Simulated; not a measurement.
**Is HfNiAg in the AlB2 type a stable metal?**

The plan: relax HfNiAg in the AlB2 type, check its phonons, and, if the lattice is stable, compute its Eliashberg function and ρ(T).

Calculated with an electronic-structure code; DFT PBE, scalar-relativistic, plane waves, PAW; PAW set soft_1.

The structure was built from a prototype and need not be the compound's stable phase.

### 1. The starting structure

Symmetry: P-6m2, No. 187, hexagonal system. The conventional cell has a = 3.814 Å, b = 3.814 Å, c = 4.005 Å, α = 90.00°, β = 90.00°, γ = 120.00°. Nearest to Hf lie 6 Ag at 2.98 Å and 6 Ni at 2.98 Å. Nearest to Ag lie 3 Ni at 2.20 Å and 6 Hf at 2.98 Å. Ni has 3 Ag at 2.20 Å and 6 Hf at 2.98 Å nearest. Farther neighbours are not listed.

### 2. Rough relaxation

Large forces or a large pressure at the start call for a first relaxation with loose thresholds.

The input, input.yaml:

```yaml
crystal:
  lattice:
    - [3.81412, 0.0, 0.0]
    - [-1.90706, 3.30313, 0.0]
    - [0.0, 0.0, 4.00483]
  atoms:
    - { symbol: Hf, position: [0.0, 0.0, 0.0] }
    - { symbol: Ag, position: [0.33333333, 0.66666667, 0.5] }
    - { symbol: Ni, position: [0.66666667, 0.33333333, 0.5] }
kpoints:
  mp_grid: { grid: [6, 6, 6] }
hamiltonian:
  xc: pbe
  pseudopotentials: { kind: paw, paw: { folder: soft_1 } }
scf:
  occupations: { method: gaussian, width: 0.1 }
output:
  forces: true
  stress: true
  eigenvalues: true
relax:
  adjacent_minimum: "off"
  f_tol: 0.05
  max_steps: 80
  cell: { stress_tol: 0.5 }
```

Command:

```
> dft run input.yaml --threads 4 --pin off --max-ram 12288MiB --backend cpu --events-out ev --progress --plain --runs-dir out
```

Numbers of over 12 decimals in the logs are rounded to 6 here.

What it wrote:

```text
The last accepted step is kept in <dir> (removed where the run ends without a failure and the disk answers)
Engine: dft, aarch64-unknown-linux-gnu
Pseudopotentials: kind: paw
Pseudopotential: Hf, paw, valence charge 26, recommended cutoff 420 eV (normal), soft_1/Hf.paw
Pseudopotential: Ag, paw, valence charge 19, recommended cutoff 420 eV (normal), soft_1/Ag.paw
Pseudopotential: Ni, paw, valence charge 18, recommended cutoff 420 eV (normal), soft_1/Ni.paw
Functional definition: PBE
  parameter kappa = 0.804
  parameter beta = 0.066725
  exchange = pbe_x(kappa = kappa, mu = beta*pi^2/3)
  correlation = pbe_c(beta = beta)
Crystal: 3 atoms, lattice volume = 50.455 Å³
Basis set: ecut = 420 eV, 985 PW (Γ), exchange–correlation on 54×54×54 points (8 copies of the dense FFT grid, shifted against one another)
Bands: 38, of which v1, the nominal top of the filled ones, is band 32 counted from 1 (31 counted from 0)
Symmetry: 12 space group operations
Space group: P-6m2 (ITA 187), of the structure as read, at distance tolerance 3.7e-5 Å
k-points: 28 of 216 (time reversal used)
Non-local potential: Hf, projectors of the file, l = 0: 3, l = 1: 2, l = 2: 2, l = 3: 3
Non-local potential: Ag, projectors of the file, l = 0: 3, l = 1: 2, l = 2: 2, l = 3: 1
Non-local potential: Ni, projectors of the file, l = 0: 3, l = 1: 2, l = 2: 3, l = 3: 1
PAW form: soft (Blöchl's): semilocal exchange-correlation on the pseudo side does not see the compensation charge
PAW one-centre angular grid: Hf, 590 points (default); XC on 64 Gauss nodes
PAW one-centre angular grid: Ag, 590 points (default); XC on 64 Gauss nodes
PAW one-centre angular grid: Ni, 590 points (default); XC on 64 Gauss nodes
Initial density: superposition of atomic densities (chi_scale 0.1, normalization cell, long waves kept (reshape's long-wave potential 0.00 eV rms))
Initial wavefunctions: pseudopotential atomic-orbital guess
Functional: x = pbe(κ = 0.804, μ = 0.219515), c = pbe(β = 0.066725)
SCF iter   1: F=—  HF=-29155.677770 eV  |F-HF|=—  |Δ(HF+E_count)|=         —  Δρ=2.29e-1  dr2=3.87e1  ethr=3.10e-3  ⟨swp⟩=5.0  Hψ=3387  notcnv=0
preconditioner: auto → Kerker (q_TF=auto, 2.831 Å⁻¹)  [metal: Δε(μ)=0.036 eV  Ē_g=13.765 eV  σ=0.100 eV  W_gap=0.20  n_scr=20 (ndim 8)  ℏωp=35.1 eV  f_vac=0.000  D(μ)=4.48/eV (n_scr^D=58)]
SCF iter   2: F=—  HF=-29152.385064 eV  |F-HF|=—  |Δ(HF+E_count)|=    3.29e0  Δρ=1.10e-1  dr2=9.64e0  ethr=3.10e-3  ⟨swp⟩=2.0  Hψ=2154  notcnv=0  defer=30
SCF iter   3: F=—  HF=-29151.109121 eV  |F-HF|=—  |Δ(HF+E_count)|=    1.28e0  Δρ=3.96e-2  dr2=1.52e0  ethr=3.10e-3  ⟨swp⟩=2.0  Hψ=1543  notcnv=0  defer=30
SCF iter   4: F=—  HF=-29150.863951 eV  |F-HF|=—  |Δ(HF+E_count)|=   2.45e-1  Δρ=2.00e-2  dr2=4.43e-1  ethr=2.41e-3  ⟨swp⟩=2.0  Hψ=1521  notcnv=0  defer=31
SCF iter   5: F=—  HF=-29150.789236 eV  |F-HF|=—  |Δ(HF+E_count)|=   7.47e-2  Δρ=1.11e-2  dr2=1.33e-1  ethr=7.03e-4  ⟨swp⟩=2.0  Hψ=1728  notcnv=0  defer=31
SCF iter   6: F=—  HF=-29150.756204 eV  |F-HF|=—  |Δ(HF+E_count)|=   3.30e-2  Δρ=7.15e-3  dr2=3.36e-2  ethr=2.11e-4  ⟨swp⟩=2.0  Hψ=1985  notcnv=0  defer=31
SCF iter   7: F=—  HF=-29150.752085 eV  |F-HF|=—  |Δ(HF+E_count)|=   4.12e-3  Δρ=1.55e-3  dr2=2.27e-3  ethr=5.33e-5  ⟨swp⟩=1.1  Hψ=1037  notcnv=0  defer=31
SCF iter   8: F=—  HF=-29150.751830 eV  |F-HF|=—  |Δ(HF+E_count)|=   2.54e-4  Δρ=5.76e-4  dr2=2.50e-4  ethr=3.60e-6  ⟨swp⟩=2.0  Hψ=1384  notcnv=0  defer=31
SCF iter   9: F=—  HF=-29150.751790 eV  |F-HF|=—  |Δ(HF+E_count)|=   4.07e-5  Δρ=1.70e-4  dr2=1.53e-5  ethr=3.96e-7  ⟨swp⟩=2.0  Hψ=1619  notcnv=0  defer=31
SCF iter  10: F=—  HF=-29150.751845 eV  |F-HF|=—  |Δ(HF+E_count)|=   5.51e-5  Δρ=1.01e-4  dr2=4.93e-6  ethr=2.42e-8  ⟨swp⟩=2.0  Hψ=1917  notcnv=0  defer=31
SCF iter  11: F=—  HF=-29150.751845 eV  |F-HF|=—  |Δ(HF+E_count)|=   2.24e-7  Δρ=1.84e-5  dr2=9.17e-8  ethr=1.59e-10  ⟨swp⟩=8.6  Hψ=5531  notcnv=0
SCF iter  12: F=-29150.751845 eV  HF=-29150.751845 eV  |F-HF|=6.06e-8  |Δ(HF+E_count)|=   3.38e-8  Δρ=1.03e-5  dr2=4.32e-8  ethr=1.46e-10  ⟨swp⟩=4.5  Hψ=3908  notcnv=0
SCF 1 converged in 12 iterations: F = -29150.751845 eV  dr2 = 4.32e-8
  greatest PAW one-centre occupation: 1.002 electrons in one spin orbital (limit 2), on the Ag atom at site 1 (counted from 0), in its partial waves of l = 0
relax step   1: F+E_penalty+E_count = -29150.75184455 eV  Δ(F+E_penalty+E_count) = +0.000e0 eV  max|allowed force component| = 6.785e-17 eV/Å  Δτ_max = 0.0000 Å  P = +18.479 GPa  Ω = 50.455 Å³  (12 SCF iters, dr2 threshold 1.00e-7 eV, accepted)
Crystal: 3 atoms, lattice volume = 53.367 Å³
Basis set: ecut = 420 eV, 1057 PW (Γ), exchange–correlation on 54×54×54 points (8 copies of the dense FFT grid, shifted against one another)
Initial density: handed on by an earlier stage of this run
Initial wavefunctions: those handed on with the density
iter 1 solved again at ethr=2.82e-4 eV; its pass at ethr=3.10e-3 eV (dr2=1.77e-1 eV) is discarded
SCF iter   1: F=—  HF=-29151.606797 eV  |F-HF|=—  |Δ(HF+E_count)|=         —  Δρ=1.43e-2  dr2=1.78e-1  ethr=2.82e-4  ⟨swp⟩=1.4  Hψ=6967  notcnv=0
preconditioner: auto → Kerker (q_TF=auto, 2.805 Å⁻¹)  [metal: Δε(μ)=0.012 eV  Ē_g=13.299 eV  σ=0.100 eV  W_gap=0.07  n_scr=20 (ndim 8)  ℏωp=34.1 eV  f_vac=0.000  D(μ)=4.00/eV (n_scr^D=46)]
SCF iter   2: F=—  HF=-29151.577975 eV  |F-HF|=—  |Δ(HF+E_count)|=   2.88e-2  Δρ=7.43e-3  dr2=6.04e-2  ethr=2.82e-4  ⟨swp⟩=1.8  Hψ=1130  notcnv=0
SCF iter   3: F=—  HF=-29151.567319 eV  |F-HF|=—  |Δ(HF+E_count)|=   1.07e-2  Δρ=2.61e-3  dr2=2.74e-3  ethr=9.59e-5  ⟨swp⟩=2.0  Hψ=1598  notcnv=0
SCF iter   4: F=—  HF=-29151.567188 eV  |F-HF|=—  |Δ(HF+E_count)|=   1.31e-4  Δρ=1.22e-3  dr2=8.86e-4  ethr=4.35e-6  ⟨swp⟩=3.2  Hψ=2407  notcnv=0
SCF iter   5: F=—  HF=-29151.566359 eV  |F-HF|=—  |Δ(HF+E_count)|=   8.29e-4  Δρ=6.55e-4  dr2=3.61e-4  ethr=1.41e-6  ⟨swp⟩=3.0  Hψ=1820  notcnv=0
SCF iter   6: F=—  HF=-29151.566260 eV  |F-HF|=—  |Δ(HF+E_count)|=   9.92e-5  Δρ=2.08e-4  dr2=3.28e-5  ethr=5.73e-7  ⟨swp⟩=2.1  Hψ=1676  notcnv=0
SCF iter   7: F=—  HF=-29151.566232 eV  |F-HF|=—  |Δ(HF+E_count)|=   2.74e-5  Δρ=6.81e-5  dr2=3.83e-6  ethr=5.21e-8  ⟨swp⟩=2.0  Hψ=1793  notcnv=0
SCF iter   8: F=—  HF=-29151.566232 eV  |F-HF|=—  |Δ(HF+E_count)|=   9.70e-7  Δρ=3.97e-5  dr2=8.02e-7  ethr=6.08e-9  ⟨swp⟩=2.0  Hψ=1784  notcnv=0
SCF iter   9: F=-29151.566231 eV  HF=-29151.566231 eV  |F-HF|=1.83e-7  |Δ(HF+E_count)|=   5.91e-8  Δρ=2.34e-5  dr2=2.36e-7  ethr=4.76e-10  ⟨swp⟩=9.6  Hψ=5776  notcnv=0
SCF 2 converged in 9 iterations: F = -29151.566231 eV  dr2 = 2.36e-7
[...]
SCF iter   7: F=—  HF=-29151.975778 eV  |F-HF|=—  |Δ(HF+E_count)|=   1.17e-8  Δρ=4.71e-5  dr2=9.74e-7  ethr=4.76e-10  ⟨swp⟩=8.4  Hψ=6372  notcnv=0
SCF iter   8: F=-29151.975778 eV  HF=-29151.975778 eV  |F-HF|=1.70e-8  |Δ(HF+E_count)|=   4.20e-8  Δρ=1.22e-5  dr2=5.27e-8  ethr=4.76e-10  ⟨swp⟩=4.8  Hψ=4992  notcnv=0
SCF 3 converged in 8 iterations: F = -29151.975778 eV  dr2 = 5.27e-8
relax step   3: F+E_penalty+E_count = -29151.97577802 eV  Δ(F+E_penalty+E_count) = -4.095e-1 eV  max|allowed force component| = 6.630e-17 eV/Å  Δτ_max = 0.0000 Å  P = +2.051 GPa  Ω = 52.953 Å³  energy of the carried Pulay correction = -1.606e-3 eV  (8 SCF iters, dr2 threshold 3.00e-7 eV, accepted)
[... from here on, the SCF cycles and remarks between the steps are left out ...]
relax step   4: F+E_penalty+E_count = -29152.28812118 eV  Δ(F+E_penalty+E_count) = -3.123e-1 eV  max|allowed force component| = 6.476e-17 eV/Å  Δτ_max = 0.0000 Å  P = +1.069 GPa  Ω = 52.158 Å³  energy of the carried Pulay correction = -1.334e-3 eV  (8 SCF iters, dr2 threshold 3.00e-7 eV, accepted)
relax step   5: F+E_penalty+E_count = -29152.49125302 eV  Δ(F+E_penalty+E_count) = -2.031e-1 eV  max|allowed force component| = 5.397e-18 eV/Å  Δτ_max = 0.0000 Å  P = +1.063 GPa  Ω = 51.052 Å³  energy of the carried Pulay correction = -8.895e-4 eV  (8 SCF iters, dr2 threshold 3.00e-7 eV, accepted)
relax step   6: F+E_penalty+E_count = -29152.62137470 eV  Δ(F+E_penalty+E_count) = -1.301e-1 eV  max|allowed force component| = 9.252e-18 eV/Å  Δτ_max = 0.0000 Å  P = +1.438 GPa  Ω = 49.896 Å³  energy of the carried Pulay correction = -4.062e-4 eV  (8 SCF iters, dr2 threshold 3.00e-7 eV, accepted)
relax step   7: F+E_penalty+E_count = -29152.63838716 eV  Δ(F+E_penalty+E_count) = -1.701e-2 eV  max|allowed force component| = 3.701e-17 eV/Å  Δτ_max = 0.0000 Å  P = +0.721 GPa  Ω = 49.636 Å³  energy of the carried Pulay correction = -3.355e-4 eV  (8 SCF iters, dr2 threshold 3.00e-7 eV, accepted)
relax step   8: F+E_penalty+E_count = -29152.63816400 eV  Δ(F+E_penalty+E_count) = +2.232e-4 eV  max|allowed force component| = 2.159e-17 eV/Å  Δτ_max = 0.0000 Å  P = -0.707 GPa  Ω = 50.090 Å³  energy of the carried Pulay correction = -5.840e-4 eV  (7 SCF iters, dr2 threshold 3.00e-7 eV, accepted)
relax step   9: F+E_penalty+E_count = -29152.63884057 eV  Δ(F+E_penalty+E_count) = -6.766e-4 eV  max|allowed force component| = 2.236e-17 eV/Å  Δτ_max = 0.0000 Å  P = +0.038 GPa  Ω = 49.827 Å³  energy of the carried Pulay correction = -4.436e-4 eV  (7 SCF iters, dr2 threshold 3.00e-7 eV, accepted)
relax step  10: F+E_penalty+E_count = -29152.68105070 eV  Δ(F+E_penalty+E_count) = -4.221e-2 eV  max|allowed force component| = 2.698e-17 eV/Å  Δτ_max = 0.0000 Å  P = +1.529 GPa  Ω = 49.827 Å³  stress off target by 2.29e0 GPa  SCF on the basis re-selected at this cell (its energy is not comparable with the rows above)  (9 SCF iters)
relax step  11: F+E_penalty+E_count = -29152.68879432 eV  Δ(F+E_penalty+E_count) = -7.744e-3 eV  max|allowed force component| = 2.621e-17 eV/Å  Δτ_max = 0.0000 Å  P = +0.483 GPa  Ω = 50.028 Å³  energy of the carried Pulay correction = -1.405e-4 eV  (7 SCF iters, dr2 threshold 3.00e-7 eV, accepted)
relax step  12: F+E_penalty+E_count = -29152.68954935 eV  Δ(F+E_penalty+E_count) = -7.550e-4 eV  max|allowed force component| = 4.009e-17 eV/Å  Δτ_max = 0.0000 Å  P = -0.032 GPa  Ω = 50.131 Å³  energy of the carried Pulay correction = -2.123e-4 eV  (6 SCF iters, dr2 threshold 3.00e-7 eV, accepted)
iter 1 solved again at ethr=1.56e-8 eV; its pass at ethr=3.10e-3 eV (dr2=9.84e-6 eV) is discarded
SCF iter   1: F=—  HF=-29152.689563 eV  |F-HF|=—  |Δ(HF+E_count)|=         —  Δρ=4.13e-4  dr2=2.15e-6  ethr=1.56e-8  ⟨swp⟩=4.6  Hψ=7273  notcnv=0
preconditioner: auto → Kerker (q_TF=auto, 2.834 Å⁻¹)  [metal: Δε(μ)=0.008 eV  Ē_g=13.419 eV  σ=0.100 eV  W_gap=0.04  n_scr=26 (ndim 8)  ℏωp=35.2 eV  f_vac=0.000  D(μ)=2.92/eV (n_scr^D=26)]
SCF iter   2: F=—  HF=-29152.689714 eV  |F-HF|=—  |Δ(HF+E_count)|=   1.51e-4  Δρ=2.10e-4  dr2=6.38e-7  ethr=3.41e-9  ⟨swp⟩=1.1  Hψ=1066  notcnv=0
SCF iter   3: F=—  HF=-29152.689778 eV  |F-HF|=—  |Δ(HF+E_count)|=   6.37e-5  Δρ=6.55e-6  dr2=2.62e-8  ethr=1.01e-9  ⟨swp⟩=2.2  Hψ=1469  notcnv=0
SCF iter   4: F=—  HF=-29152.689778 eV  |F-HF|=—  |Δ(HF+E_count)|=   7.38e-9  Δρ=4.71e-6  dr2=1.49e-8  ethr=4.16e-11  ⟨swp⟩=2.4  Hψ=1715  notcnv=0
SCF iter   5: F=—  HF=-29152.689778 eV  |F-HF|=—  |Δ(HF+E_count)|=   6.21e-9  Δρ=2.55e-6  dr2=4.37e-9  ethr=2.36e-11  ⟨swp⟩=2.2  Hψ=1389  notcnv=0
SCF iter   6: F=-29152.689778 eV  HF=-29152.689778 eV  |F-HF|=4.00e-10  |Δ(HF+E_count)|=  1.16e-10  Δρ=7.01e-7  dr2=4.70e-10  ethr=4.76e-12  ⟨swp⟩=5.2  Hψ=4280  notcnv=0
SCF 13 converged in 6 iterations: F = -29152.689778 eV  dr2 = 4.70e-10
relax step  13: F+E_penalty+E_count = -29152.68977772 eV  Δ(F+E_penalty+E_count) = -2.284e-4 eV  max|allowed force component| = 3.855e-17 eV/Å  Δτ_max = 0.0000 Å  P = -0.037 GPa  Ω = 50.131 Å³  stress off target by 7.08e-2 GPa  SCF on the basis re-selected at this cell (its energy is not comparable with the rows above)  (6 SCF iters)
basis re-selected at this cell: Δ(F+E_penalty+E_count) = -2.284e-4 eV, ΔP = -0.005 GPa vs the last step (what re-selecting the basis moved, of the pressure what is left beyond the Pulay correction that the steps carried, after the strain that the cell walked since its last selection, with what the two solves' SCF thresholds leave and, on support functions, any second-order correction that the steps lacked; it is no m [...]
SCF converged after 6 iterations
Free energy (F): -29152.689778 eV
Harris-Foulkes:  -29152.689778 eV  (|F-HF|=4.00e-10)
Internal energy: -29152.675166 eV  (E = F + TS)
E sigma→0 (E₀):  -29152.682472 eV
Entropy (-TS):   -0.014612 eV (-4.871 meV/atom)
Fermi energy:    17.890365 eV
--- Per-component energies (eV) ---
  E_band       = -538.273316
  E_kinetic    = 1214.194957
  E_local      = -11215.493390  (includes V_loc(G=0)·N_el)
  E_nonlocal   = -27.928853
  E_hartree    = 5625.073225
  E_xc         = -538.584677
  E_vxc        = -601.947213  (∫ρ·V_xc dr)
  E_paw        = -13308.405513  (= ΣΔE_a)
  E_vpaw       = -1157.246736  (= ΣTr[D̂ρ^β])
  E_aug_tail   = 0.001315  (compensation charges beyond the density's cutoff)
  E_ewald      = -10901.532231
  E_smearing   = -0.014612  (= −TS)
  E_closure    = 0.000000  (closes the sum)
  Σ components = -29152.689778   (vs F -29152.689778, Δ=0.00e0)
--- Forces (eV/Å), atoms counted from 1 ---
  atom   1  Hf     0.00000000     0.00000000    -0.00000000
  atom   2  Ag     0.00000000     0.00000000    -0.00000000
  atom   3  Ni     0.00000000    -0.00000000     0.00000000
  max |Σ_I F_I| component: 7.40e-17 eV/Å
--- Stress (GPa, compression-positive) ---
       -0.070839      -0.000000      -0.000000
        0.000000      -0.070839       0.000000
       -0.000000       0.000000       0.030952
  P = ⅓ Tr σ = -0.0369 GPa (-0.369 kbar)
--- Band table (eV; the first three rows and the last of 28) ---
  k-point 0: bands = [... 28 lower, 16.9497, 16.9497, 17.3401, 17.3899, 17.3899, 22.4503, 22.4503, 23.1514, ... 2 higher]
  k-point 1: bands = [... 28 lower, 16.6558, 16.6558, 18.1606, 18.2390, 18.2390, 21.0292, 21.0292, 23.3237, ... 2 higher]
  k-point 2: bands = [... 28 lower, 16.3480, 16.6199, 19.1460, 19.8198, 19.8198, 19.8865, 19.8865, 23.4007, ... 2 higher]
  k-point 27: bands = [... 28 lower, 16.7055, 17.0697, 17.8849, 18.0887, 18.1718, 19.3974, 21.4577, 22.9521, ... 2 higher]
--- Relaxed structure (11 steps of the walk, 11 accepted, 2 SCFs on fresh bases) ---
  F+E_penalty+E_count = -29152.68977772 eV   max|allowed force component| = 3.855e-17 eV/Å   (the final SCF, on the basis selected at the relaxed cell)
  cell:  # Å, volume = 50.1307 Å³
    - [4.447452, 0, 0.0]
    - [-2.223726, 3.851607, 0.0]
    - [0.0, 0.0, 2.926511]
  atoms:
    - { symbol: Hf, position: [0, 0, 0.0] }
    - { symbol: Ag, position: [0.333333, 0.666667, 0.500000] }
    - { symbol: Ni, position: [0.666667, 0.333333, 0.500000] }
```

It took 24 s on 4 threads of Arm Neoverse V2, shared host; peak memory 0.51 GiB.

This run has no spin polarisation, although Ni can carry a moment.

The steps of the relaxation:

```csv
step,energy less that of the first step (eV),largest force component (eV/Å),pressure (GPa),volume (Å³)
1,0.0000,0.0000,18.48,50.45
2,-0.8144,0.0000,4.18,53.37
3,-1.2239,0.0000,2.05,52.95
4,-1.5363,0.0000,1.07,52.16
5,-1.7394,0.0000,1.06,51.05
6,-1.8695,0.0000,1.44,49.90
7,-1.8865,0.0000,0.72,49.64
8,-1.8863,0.0000,-0.71,50.09
9,-1.8870,0.0000,0.04,49.83
10*,-1.9292,0.0000,1.53,49.83
11,-1.9369,0.0000,0.48,50.03
12,-1.9377,0.0000,-0.03,50.13
13*,-1.9379,0.0000,-0.04,50.13
```

Relaxation steps marked * repeat the geometry before them on a plane-wave basis chosen anew for their cell, so energy and pressure can jump there.

The run keeps the 12 symmetry operations that it works with, so distortions that break them were not tested.

```csv
cell as run,before,after,change
a (Å),3.814,4.447,+16.6 %
b (Å),3.814,4.447,+16.6 %
c (Å),4.005,2.927,-26.9 %
volume (Å³/atom),16.82,16.71,-0.6 %
```

The relaxed structure:

```
Hf Ag Ni
1.0
     4.44745    0.00000    0.00000
    -2.22373    3.85161    0.00000
     0.00000    0.00000    2.92651
Hf Ag Ni
1 1 1
Direct
  0.00000 0.00000 0.00000
  0.33333 0.66667 0.50000
  0.66667 0.33333 0.50000
```

Numbers from this step:

```
pressure          : -0.03691 GPa
volume per atom   : 16.71 Å³/atom
metallic on mesh  : yes
gap on the k-mesh : 0 eV
```

The largest force is now zero by symmetry and the largest stress component 0.071 GPa.

### 3. Relaxation

Lattice constant and positions set the bands and the force constants, so the cell is relaxed first.

input.yaml, the sections that differ from step 2:

```yaml
crystal:
  lattice:
    - [4.4474522295, 0.0, 0.0]
    - [-2.2237261148, 3.8516066129, 0.0]
    - [0.0, 0.0, 2.9265114702]
  atoms:
    - { symbol: Hf, position: [0.0, 0.0, 0.0] }
    - { symbol: Ag, position: [0.3333333333, 0.6666666667, 0.5] }
    - { symbol: Ni, position: [0.6666666667, 0.3333333333, 0.5] }
kpoints:
  mp_grid: { grid: [9, 9, 10] }
relax:
  adjacent_minimum: "off"
  f_tol: 0.005
  max_steps: 80
  cell: { stress_tol: 0.05 }
# hamiltonian, scf, output: as in step 2
```

What it wrote:

```text
[the first part of the log is left out]
  E_vxc        = -602.031458  (∫ρ·V_xc dr)
  E_paw        = -13308.203249  (= ΣΔE_a)
  E_vpaw       = -1156.883044  (= ΣTr[D̂ρ^β])
  E_aug_tail   = 0.001297  (compensation charges beyond the density's cutoff)
  E_ewald      = -10908.810628
  E_smearing   = -0.013685  (= −TS)
  E_closure    = -0.000000  (closes the sum)
  Σ components = -29152.709052   (vs F -29152.709052, Δ=0.00e0)
[...]
--- Stress (GPa, compression-positive) ---
       -0.000007      -0.000000      -0.000000
       -0.000000      -0.000007       0.000000
       -0.000000       0.000000      -0.032584
  P = ⅓ Tr σ = -0.0109 GPa (-0.109 kbar)
--- Band table (eV; the first three rows and the last of 72) ---
[...]
--- Relaxed structure (3 steps of the walk, 2 accepted, 1 SCFs on fresh bases) ---
[...]
cell:  # Å, volume = 50.0320 Å³
    - [4.445850, 2.8857195568857168e-11, 1.3238354398982194e-19]
    - [-2.222925, 3.850219, 0]
    - [0, 0.0, 2.922858]
  atoms:
    - { symbol: Hf, position: [0, 0, 0] }
    - { symbol: Ag, position: [0.333333, 0.666667, 0.5] }
    - { symbol: Ni, position: [0.666667, 0.333333, 0.5] }
```

Run time: 17 s. Hardware: 4 threads; peak memory 0.59 GiB; 65 s of CPU time.

Relaxation path:

```csv
step,energy less that of the first step (eV),largest force component (eV/Å),pressure (GPa),volume (Å³)
1,0.0000,0.0000,-0.26,50.13
2,-0.0001,0.0000,0.29,49.91
3,-0.0001,0.0000,-0.01,50.03
4,-0.0001,0.0000,-0.01,50.03
```

The log counts 1 steps on a newly chosen plane-wave basis, not all of them marked here; energy and pressure can jump at such steps. Relaxation step 2 was tried and not accepted.

```csv
"conventional cell, symmetrised",before,after,change
a (Å),4.447,4.446,-0.0 %
b (Å),4.447,4.446,-0.0 %
c (Å),2.927,2.923,-0.1 %
volume (Å³/atom),16.71,16.68,-0.2 %
```

Final coordinates:

```xyz
3
Lattice="4.4459 0.0000 0.0000 -2.2229 3.8502 0.0000 0.0000 0.0000 2.9229" Properties=species:S:1:pos:R:3 pbc="T T T"
Hf    0.0000    0.0000    0.0000
Ag    0.0000    2.5668    1.4614
Ni    2.2229    1.2834    1.4614
```

Numbers from this step:

```
pressure        : -0.01087 GPa
volume per atom : 16.68 Å³/atom
```

The largest force is now zero by symmetry and the largest stress component 0.033 GPa.

[end of part 1 of 3]

[Logs are printed without paths, hosts, clocks, repeated set-up lines and the standing remarks that a program may print on its own settings, such as how far it seeks lower states.]

[Hosts, paths, dates, database ids (printed as entryN), source tags and the programs' standing remarks are cut or masked in the printed files.]
